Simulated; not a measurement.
# CuCl (model cell, started as CsCl type): phonons and vibrational spectra, part 3 of 3

Task: relax CuCl (model cell, started as CsCl type), then find its harmonic phonons.

DFT PBEsol, scalar-relativistic, plane waves, PAW; PAW set soft_1.

So far. Step 3 (Relaxing to small forces for the phonons): The forces vanish by symmetry and the pressure is 0.001 GPa, within the tolerances set. The cell now holds 15.11 Å³/atom. Step 4 (Zone-centre response): Before it was imposed, the acoustic sum rule was missed by 3.5e-5 eV/Å². Small misses are needed for a sound result but don't prove that mesh and cutoff are converged. The lowest optical mode is imaginary, 82.5i cm⁻¹, so the energy falls along it. The relaxed cell has a = 3.115 Å (conventional setting).

The structure was built from a prototype and need not be the compound's stable phase.

## 5. Response at finite wavevector (continued)

Tetrahedra on a 20×20×20 mesh, mean over bins of 5 cm-1. Interpolated from a 4×4×4 q mesh. Phonon density of states against wavenumber; read off at these points:

```csv
wavenumber (cm⁻¹),phonon density of states (1/cm⁻¹/cell)
-208,6.4e-4
-192,0.00387
-182,0.00529
-168,0.00847
-158,0.00906
-142,0.00826
-128,0.00742
-118,0.007
-102,0.00678
-92,0.00697
-78,0.00809
-62,0.0623
-52,0.119
-38,0.0170
-28,0.00943
-12,0.00648
2,0.00596
12,0.00604
28,0.008
38,0.00917
52,0.00432
62,0.0120
68,0.0160
78,0.00567
92,0.00527
102,0.00488
118,0.00545
128,0.00596
142,0.00629
158,0.00784
168,0.00857
182,0.0099
192,0.0125
208,0.0147
222,0.0168
232,0.0189
238,0.0204
248,0.0140
258,0.00981
272,0
```

The partial phonon density of states has structure finer than the step of the table below, so its rows give means over 10 cm⁻¹, whole bins alone (the curve runs from -219 to 287 cm⁻¹). Peaks (cm⁻¹: height): Cl -161.5: 0.00888, 105.7: 0.00695, 166.1: 0.0109, 232.9: 0.0197; Cu -53.3: 0.108.

Phonopy on the run's constants, 19x19x19 mesh, Gaussian sigma 3.6 cm-1. Interpolated from a 4×4×4 q mesh. Table of partial phonon density of states by wavenumber; means over each step; values in 1/cm⁻¹/cell:

| wavenumber (cm⁻¹) | Cl | Cu |
| --- | --- | --- |
| -210 | 7.5e-4 | 0 |
| -200 | 0.00298 | 0 |
| -190 | 0.00421 | 0 |
| -180 | 0.00617 | 4.0e-6 |
| -170 | 0.00793 | 1.1e-5 |
| -160 | 0.00883 | 2.5e-5 |
| -150 | 0.00835 | 4.1e-5 |
| -140 | 0.00808 | 6.3e-5 |
| -130 | 0.00813 | 1.1e-4 |
| -120 | 0.00691 | 1.7e-4 |
| -110 | 0.00580 | 2.3e-4 |
| -100 | 0.00627 | 3.9e-4 |
| -90 | 0.00463 | 5.6e-4 |
| -80 | 0.00492 | 0.00126 |
| -70 | 0.00428 | 0.0162 |
| -60 | 0.00347 | 0.0808 |
| -50 | 0.00208 | 0.0938 |
| -40 | 0.00190 | 0.0346 |
| -30 | 0.00162 | 0.0105 |
| -20 | 0.00116 | 0.00545 |
| -10 | 6.0e-4 | 0.00419 |
| 0 | 1.4e-4 | 8.6e-4 |
| 10 | 8.1e-4 | 0.00215 |
| 20 | 0.00105 | 0.00505 |
| 30 | 0.00167 | 0.00767 |
| 40 | 0.00190 | 0.0101 |
| 50 | 0.00166 | 0.00726 |
| 60 | 0.00301 | 0.00836 |
| 70 | 0.00312 | 0.00772 |
| 80 | 0.00332 | 0.00154 |
| 90 | 0.00416 | 2.4e-4 |
| 100 | 0.00582 | 1.8e-4 |
| 110 | 0.00514 | 1.3e-4 |
| 120 | 0.00529 | 7.8e-5 |
| 130 | 0.00610 | 4.4e-5 |
| 140 | 0.00617 | 2.4e-5 |
| 150 | 0.00599 | 2.1e-5 |
| 160 | 0.00903 | 3.5e-5 |
| 170 | 0.00958 | 2.2e-5 |
| 180 | 0.00830 | 1.0e-5 |
| 190 | 0.0119 | 1.5e-5 |
| 200 | 0.0147 | 2.0e-5 |
| 210 | 0.0141 | 1.7e-5 |
| 220 | 0.0166 | 1.6e-5 |
| 230 | 0.0186 | 2.7e-5 |
| 240 | 0.0180 | 2.3e-5 |
| 250 | 0.0135 | 1.9e-5 |
| 260 | 0.00860 | 8.2e-6 |
| 270 | 0.00245 | 0 |
| 280 | 5.4e-5 | 0 |

Second derivatives of the energy by pair, one row for each kind of neighbour of each atom listed. Each entry sums the pair over the periodic images of the supercell that the q mesh stands for, and in a polar crystal it holds the long-range dipole part too. Force constants by pair, by row:

| atom | neighbour | distance (Å) | third of the trace (eV/Å²) | along the pair's line (eV/Å²) |
| --- | --- | --- | --- | --- |
| Cu1 | itself | 0 | -0.4328 | – |
| Cu1 | Cl | 2.697 | 0.0088 | 0.0129 |
| Cu1 | Cu | 3.115 | 0.0874 | -0.0867 |
| Cu1 | Cu | 4.405 | -0.0021 | -0.085 |
| Cu1 | Cl | 5.165 | 0.0156 | 0.0842 |
| Cu1 | Cu | 5.395 | -0.0482 | -0.1513 |
| Cu1 | Cu | 6.229 | 0.0026 | -0.0646 |
| Cu1 | Cl | 6.788 | 0.0037 | 0.0122 |
| Cu1 | Cu | 6.964 | -0.0019 | -0.0221 |
| Cl2 | itself | 0 | 2.481 | – |
| Cl2 | Cu | 2.697 | 0.0088 | 0.0129 |
| Cl2 | Cl | 3.115 | -0.4691 | -2.694 |
| Cl2 | Cl | 4.405 | 0.0085 | -0.0876 |
| Cl2 | Cu | 5.165 | 0.0156 | 0.0842 |
| Cl2 | Cl | 5.395 | 0.0302 | 0.0501 |
| Cl2 | Cl | 6.229 | -0.1745 | -0.3878 |
| Cl2 | Cu | 6.788 | 0.0037 | 0.0122 |
| Cl2 | Cl | 6.964 | -0.0067 | -0.0179 |

Symmetry leaves 10 wavevectors to solve. The lowest mode among them, the acoustic zeros apart, lies at q = (0, -0.5, -0.5) and is imaginary, 209.3i cm⁻¹, so the energy falls along it.

## 6. Another isotope, element Cl, natural mass 35.45 amu

An isotope changes the mass and not the force constants, so no new electronic calculation is needed; the shifts show which modes move this element.

The same force constants with the mass of Cl changed from 35.450 to 36.966 u (phonopy, no LO-TO term). Both lists are sorted by frequency; levels can cross, so a row need not hold one and the same mode. Modes under 3 cm⁻¹ are left out. Isotope shifts, by row:

```csv
q,rank,natural mass (cm⁻¹),changed mass (cm⁻¹)
0 0 0,1,-82.45,-81.36
0 0 0,2,-82.45,-81.36
0 0 0,3,-82.45,-81.36
0 0 0.25,1,-124.5,-122
0 0 0.25,2,-124.5,-122
0 0 0.25,3,-42.81,-42.78
0 0 0.25,4,-42.81,-42.78
0 0 0.25,5,67.37,67.36
0 0 0.25,6,201.9,197.8
0 0 -0.5,1,-167.8,-164.3
0 0 -0.5,2,-167.8,-164.3
0 0 -0.5,3,-43.79,-43.79
0 0 -0.5,4,-43.79,-43.79
0 0 -0.5,5,74.79,74.79
0 0 -0.5,6,269.6,264
0 0.25 0.25,1,-156.7,-153.5
0 0.25 0.25,2,-55.25,-55.25
0 0.25 0.25,3,-52.02,-52.01
0 0.25 0.25,4,44.96,44.95
0 0.25 0.25,5,172.3,168.7
0 0.25 0.25,6,187.7,183.8
```

A mode of this element alone would shift by -2.07 %.

## 7. Another isotope, element Cu, natural mass 63.546 amu

The same for Cu, from 63.55 to 64.93 u.

A mode of this element alone would shift by -1.07 %.

## 8. Outcome

```
space group after relaxation (within 0.01 Å)            : Pm-3m
volume per atom                                         : 15.1 Å³
electronic character                                    : no gap on this mesh
highest optical mode at the zone centre (no LO-TO term) : -82.5 cm⁻¹
lowest optical zone-centre mode                         : -82.5 cm⁻¹
lowest mode on the q mesh (acoustic modes at Γ apart)   : -209 cm⁻¹
highest frequency on the path or at a solved wavevector : 270 cm⁻¹
imaginary modes on the 4×4×4 q mesh                     : yes
```

In words: Modes are clearly imaginary (beyond 10i cm⁻¹) at 10 of the 10 irreducible wavevectors, most at q = (0, -0.5, -0.5) (209.3i cm⁻¹), so this structure is not a minimum of the energy. The optical modes at Γ form one degenerate level at -82 cm⁻¹ (negative means imaginary). With no gap, or one that is small against the smearing, the frequencies hang on the k mesh and the smearing, most of all near Kohn anomalies. A semilocal functional can close a gap that the real compound would have, so the metallic treatment may be an artefact of the level. The PAW files were made for PBE and serve the other functionals too. A phonon run warned that its eigensolver left some bands unconverged in a pass. The starting cell was built on a prototype and not taken from a measurement, so the phase need not exist. These are harmonic frequencies at zero temperature: anharmonic shifts, linewidths and thermal expansion are left out.

Wall times in the study that this comes from, which may hold more runs than are used here (PBEsol, CuCl, cutoff 420 eV), all on 4 threads of Arm Neoverse V1, shared host:

| run | atoms | k-mesh | q-mesh | runs | wall time |
| --- | --- | --- | --- | --- | --- |
| SCF | 2 | 6×6×6 | – | 1 | 3.3 s |
| cell relaxation | 2 | 14×14×14 | – | 1 | 5 s |
| cell relaxation | 2 | 16×16×16 | – | 1 | 5.8 s |
| DFPT phonons | 2 | 16×16×16 | – | 1 | 16 s |
| DFPT phonons | 2 | 16×16×16 | 4×4×4 | 1 | 7.9 min |
| SCF | 4 | 14×10×10 | – | 8 | 5 to 5.2 s each |
| cell relaxation | 4 | 14×10×10 | – | 1 | 3 min |
| cell relaxation | 4 | 6×6×4 | – | 1 | 5.5 s |
| DFPT phonons and Raman tensors | 4 | 6×6×4 | – | 1 | 4.9 min |
| SCF | 8 | 12×6×6 | – | 8 | 12 to 16 s each |
| cell relaxation | 8 | 12×6×6 | – | 1 | 7.5 min |
| cell relaxation | 8 | 6×6×6 | – | 1 | 69 s |
| DFPT phonons | 8 | 6×6×6 | – | 1 | 11 min |

[Logs are printed without paths, hosts, clocks, repeated set-up lines and the standing remarks that a program may print on its own settings, such as how far it seeks lower states.]

[Hosts, paths, dates, database ids (printed as entryN), source tags and the programs' standing remarks are cut or masked in the printed files.]
